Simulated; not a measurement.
# Blue phosphorene bilayer (AA) in a perpendicular field, part 3 of 3

What dipole does a perpendicular field induce in the blue phosphorene bilayer (AA), and does the gap follow? A positive field points along +c.

Plane-wave DFT, LDA, built-in PAW.

So far, gap, the smaller of path and mesh (eV): step 3 (atoms held, field 0, start network) 0.794; step 4 (field 0.1 V/Å) 0.793; step 5 (field -0.1 V/Å) 0.793; step 6 (field 0.5 V/Å) 0.756; step 7 (field -0.3 V/Å) 0.780.

### Step 9. Varying the input

This step: plane-wave DFT, LDA, built-in PAW.

An input spoilt on purpose, to show how the run answers: it repeats the earlier run at 0.1 V/Å with efield.ramp_position from 0.9479 to 0.475, and scf.max_iter set to 100.

The input, input.yaml:

```yaml
crystal:
  lattice:
    - [3.2209337385, 0.0, 0.0]
    - [-1.6104668692, 2.7894104414, 0.0]
    - [0.0, 0.0, 23.6093125]
  atoms:
    - { symbol: P, position: [0.6666666667, 0.3333333333, 0.3812055095] }
    - { symbol: P, position: [0.3333333333, 0.6666666667, 0.4337706634] }
    - { symbol: P, position: [0.6666666667, 0.3333333333, 0.5662293366] }
    - { symbol: P, position: [0.3333333333, 0.6666666667, 0.6187944905] }
kpoints:
  mp_grid: { grid: [18, 18, 1] }
  band_path:
    path: [[0, 0, 0], [0.5, 0, 0], [0.33333333, 0.33333333, 0], [0, 0, 0]]
    npoints: 16
hamiltonian:
  xc: lda
scf:
  occupations: { method: fermi_dirac, width: 0.05 }
  convergence: { dr2_threshold: 1.0e-10 }
  max_iter: 100
efield:
  axis: 3
  dipole_correction: true
  ramp_position: 0.475
  ramp_width: 0.1042
  amplitude: 0.1
output:
  write_potential: true
  write_density: true
  volumetric_format: npy
```

Started as:

```console
> dft run input.yaml --threads 2 --pin off --max-ram 3072MiB --backend cpu --events-out ev --progress --plain --runs-dir out
```

Numbers of over 12 decimals in the logs are rounded to 6 here.

Output:

```text
Engine: dft, aarch64-unknown-linux-gnu
Pseudopotentials: kind: paw
Pseudopotential: P, paw, valence charge 5, recommended cutoff 420 eV (normal), P.paw
Functional definition: SPW92
  exchange = slater_x
  correlation = pw_c
Crystal: 4 atoms, lattice volume = 212.118 Å³
Basis set: ecut = 420 eV, 4231 PW (Γ)
Bands: 14, of which v1, the nominal top of the filled ones, is band 10 counted from 1 (9 counted from 0)
Symmetry: 6 space group operations
k-points: 37 of 324 (time reversal used)
Non-local potential: P, projectors of the file, l = 0: 2, l = 1: 2, l = 2: 2
PAW form: soft (Blöchl's): semilocal exchange-correlation on the pseudo side does not see the compensation charge
PAW frozen core: P, regenerated for the run's functional, and the local potential with it (the file was generated under x = pbe(κ = 0.804, μ = 0.219515), c = pbe(β = 0.066725))
PAW one-centre angular grid: P, 110 points (default); XC on 64 Gauss nodes
Initial density: superposition of atomic densities (neutral atoms: chi_scale 0, normalization atom, screened)
Initial wavefunctions: pseudopotential atomic-orbital guess
Functional: x = slater, c = lda
Error: efield: ion 2 (P) at fractional coordinate 0.5662 along the field axis lies inside the sawtooth ramp with 2 of the planes that the density is read on at each end, [0.4625, 0.5917] — the ramp must sit in vacuum (an ion there feels the fictitious reversed slope); set or move the ramp (efield.ramp_position / ramp_width) or move the geometry
```

Elapsed: 0.31 s, on 2 threads of Arm Neoverse N1, shared host; peak memory 0.22 GiB.

The program refused the input before any cycle.

The program's message: “Error: efield: ion 2 (P) at fractional coordinate 0.5662 along the field axis lies inside the sawtooth ramp with 2 of the planes that the density is read on at each end, [0.4625, 0.5917] — the ramp mu …”

The fault put into the input: the ramp among the atoms.

### Step 10. Varying the input

An input spoilt on purpose, to show how the run answers: it repeats the earlier run at 0.1 V/Å with scf.max_iter to 2.

Changes to input.yaml since step 9:

```diff
@@ -20,3 +20,3 @@
   convergence: { dr2_threshold: 1.0e-10 }
-  max_iter: 100
+  max_iter: 2
 efield:
@@ -24,3 +24,3 @@
   dipole_correction: true
-  ramp_position: 0.475
+  ramp_position: 0.9479
   ramp_width: 0.1042
```

Output:

```text
Engine: dft, aarch64-unknown-linux-gnu
Pseudopotentials: kind: paw
Pseudopotential: P, paw, valence charge 5, recommended cutoff 420 eV (normal), P.paw
Functional definition: SPW92
  exchange = slater_x
  correlation = pw_c
Crystal: 4 atoms, lattice volume = 212.118 Å³
Basis set: ecut = 420 eV, 4231 PW (Γ)
Bands: 14, of which v1, the nominal top of the filled ones, is band 10 counted from 1 (9 counted from 0)
Symmetry: 6 space group operations
k-points: 37 of 324 (time reversal used)
Non-local potential: P, projectors of the file, l = 0: 2, l = 1: 2, l = 2: 2
PAW form: soft (Blöchl's): semilocal exchange-correlation on the pseudo side does not see the compensation charge
PAW frozen core: P, regenerated for the run's functional, and the local potential with it (the file was generated under x = pbe(κ = 0.804, μ = 0.219515), c = pbe(β = 0.066725))
PAW one-centre angular grid: P, 110 points (default); XC on 64 Gauss nodes
Initial density: superposition of atomic densities (neutral atoms: chi_scale 0, normalization atom, screened)
Initial wavefunctions: pseudopotential atomic-orbital guess
Functional: x = slater, c = lda
SCF iter   1: F=—  HF=-2903.800746 eV  |F-HF|=—  |Δ(HF+E_count)|=         —  Δρ=2.33e-2  dr2=9.16e-1  ethr=3.10e-3  p=0.040 e·Å  D=3.42e-2 V/Å  ΔV_dip=-0.81 eV  dr2_dipole=1.18e-4  V_vac-E_F(+/−)=6.37/5.13 eV  ⟨swp⟩=6.9  Hψ=8928  notcnv=0
efield: sawtooth ramp at fractional position 0.9479 (set: `efield.ramp_position`, or a place that a band, a saddle search or an elastic batch's reference lends), width 0.1042; the density the first Hamiltonian is built on has a dipole p = 0.040 e·Å; the dipole correction subtracts the counter field D = 3.42e-2 V/Å, which shifts the + side's vacuum level by -0.81 eV against the − side's; the planar-averaged density in the ramp window peaks in size at 3.8e-8 e/Å³
preconditioner: auto → none  [insulator: Δε(μ)=0.981 eV  Ē_g=8.985 eV  σ=0.050 eV  W_gap=1.00  n_scr=12 (ndim 8)  ℏωp=11.4 eV  f_vac=0.577  D(μ)=0.00/eV (n_scr^D=0)  ε∞_Penn≈2.6]
SCF iter   2: F=—  HF=-2903.529861 eV  |F-HF|=—  |Δ(HF+E_count)|=   2.71e-1  Δρ=9.91e-3  dr2=1.67e-1  ethr=3.10e-3  p=0.032 e·Å  D=2.71e-2 V/Å  ΔV_dip=-0.64 eV  dr2_dipole=1.06e-3  V_vac-E_F(+/−)=5.79/4.38 eV  ⟨swp⟩=6.6  Hψ=4791  notcnv=0
Error: did not converge after 2 iterations: dr2 = 1.67e-1 (threshold 1.00e-10), under the density mixer `msr1`, which `scf.mixing.algorithm: auto` chose by the deck's other keys (type `scf.mixing.algorithm: msr1` to keep it); raise `scf.max_iter`, which need not help a stalled SCF, or adjust the mixing (`scf.mixing`) or, under a smearing, its width (`scf.occupations.width`, in either direction: another width is another result); this SCF holds its density and magnetisation to the symmetry operations that it keeps, and cannot end on a state that breaks one of them: if the state sought breaks one, re-run with `crystal.symmetry.detect: [rest of the remark cut]
```

Elapsed: 6.7 s, on 2 threads; peak memory 0.33 GiB.

The run stopped without converging, so none of its numbers is a property of the system.

The program's message: “Error: did not converge after 2 iterations: dr2 = 1.67e-1 (threshold 1.00e-10), under the density mixer `msr1`, which `scf.mixing.algorithm: auto` chose by the deck's other keys (type `scf.mixing.algo …”

The fault put into the input: too few SCF iterations.

### Step 11. What came out

```json
{"gap without field": "0.794 eV", "ionisation energy, upper face": "5.71 eV", "electron affinity, upper face": "4.91 eV", "equivalent conductor thickness, atoms held": "7.62 Å"}
```

In words: The induced dipole equals that of a perfect conductor 7.62 Å thick, while the outer atoms lie 5.61 Å apart; an out-of-plane ε follows only once a thickness t is chosen, by 1 − 1/ε = 7.62 Å / t. The gap goes from 0.79 eV to 0.76 eV at 0.5 V/Å. Semilocal functionals give gaps that are too small, and excitons are not included.

[Logs are printed without paths, hosts, clocks, repeated set-up lines and the standing remarks that a program may print on its own settings, such as how far it seeks lower states.]

[Hosts, paths, dates, database ids (printed as entryN), source tags and the programs' standing remarks are cut or masked in the printed files.]

[Maps of the electrostatic potential energy from the program leave out the sawtooth potential of an applied field or a dipole correction, so their vacuum need not be flat; planar profiles and work functions include it.]
